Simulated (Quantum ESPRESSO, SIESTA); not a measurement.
## zincblende GaP: pressure against volume, fitted and tested on a withheld row

System: zincblende GaP, 1 Ga and 1 P in the cell, space group F-43m.

Method: Kohn-Sham DFT, PBEsol, GBRV 1.5 ultrasoft pseudopotentials, plane waves (Quantum ESPRESSO 7.5). Settings shared by all rows: setting pp gbrv-pbesol-1.5, setting xc PBEsol, setting ecut 45, setting ecutrho 270, setting stress on, setting alpha 0.7, setting mix plain, setting width 0.01, setting sym 1, setting ε 1.00e-8, setting k (7, 7, 7), 7×7×7 k-mesh.

Each row is one run; the cell is scaled evenly and the fractional positions agree within 0.0002.

Results; the value marked ? is withheld (times on 2 MPI ranks of AMD EPYC 7B13 (Zen 3), shared host):

```tsv
volume (Å³/atom)	pressure (GPa)	time
19.238	3.65	6 s
19.656	1.60	6.4 s
20.074	?	6.2 s
20.492	-1.92	6.3 s
20.911	-3.46	6.4 s
21.329	-4.79	6.4 s
21.747	-5.99	6.5 s
22.165	-7.03	7 s
22.583	-7.96	7.3 s
```

Q: Fit the rows given and predict the pressure at volume = 20.074 Å³/atom.

**Law.** The bulk modulus is B = −dP/d ln V, and it changes with volume, so the pressure is fitted as a parabola in u = ln(V/20.911). In symbols, P = c0 + c1 u + c2 u², with pressure in GPa.

**Fit.** Least squares on 8 rows gives c0 = -3.4446, c1 = -71.3294 and c2 = 164.911.

```tsv
volume (Å³/atom)	u	computed	fit	computed − fit
19.238	-0.083388	3.65	3.650	0.000
19.656	-0.061893	1.60	1.602	-0.002
20.492	-0.020241	-1.92	-1.933	0.013
20.911	0	-3.46	-3.445	-0.015
21.329	0.019792	-4.79	-4.792	0.002
21.747	0.0392	-5.99	-5.987	-0.003
22.165	0.058239	-7.03	-7.039	0.009
22.583	0.076922	-7.96	-7.956	-0.004
```

At V = 20.911, where u = 0, the slope gives B = −dP/d ln V = 71.3 GPa. The fit crosses zero pressure at u = -0.0438, V = 20.01 Å³/atom.

**Prediction.** At volume = 20.074 Å³/atom, u = -0.04085, so the law predicts -0.256 GPa. The computed value is -0.29 GPa, 0.034 below the prediction. The row lies between fitted rows, so this is an interpolation. The miss is 4.2 times the rms residual of the fit, 0.008.

[Logs are printed without paths, hosts, clocks, repeated set-up lines and the standing remarks that a program may print on its own settings, such as how far it seeks lower states.]

[Hosts, paths, dates, database ids (printed as entryN), source tags and the programs' standing remarks are cut or masked in the printed files.]
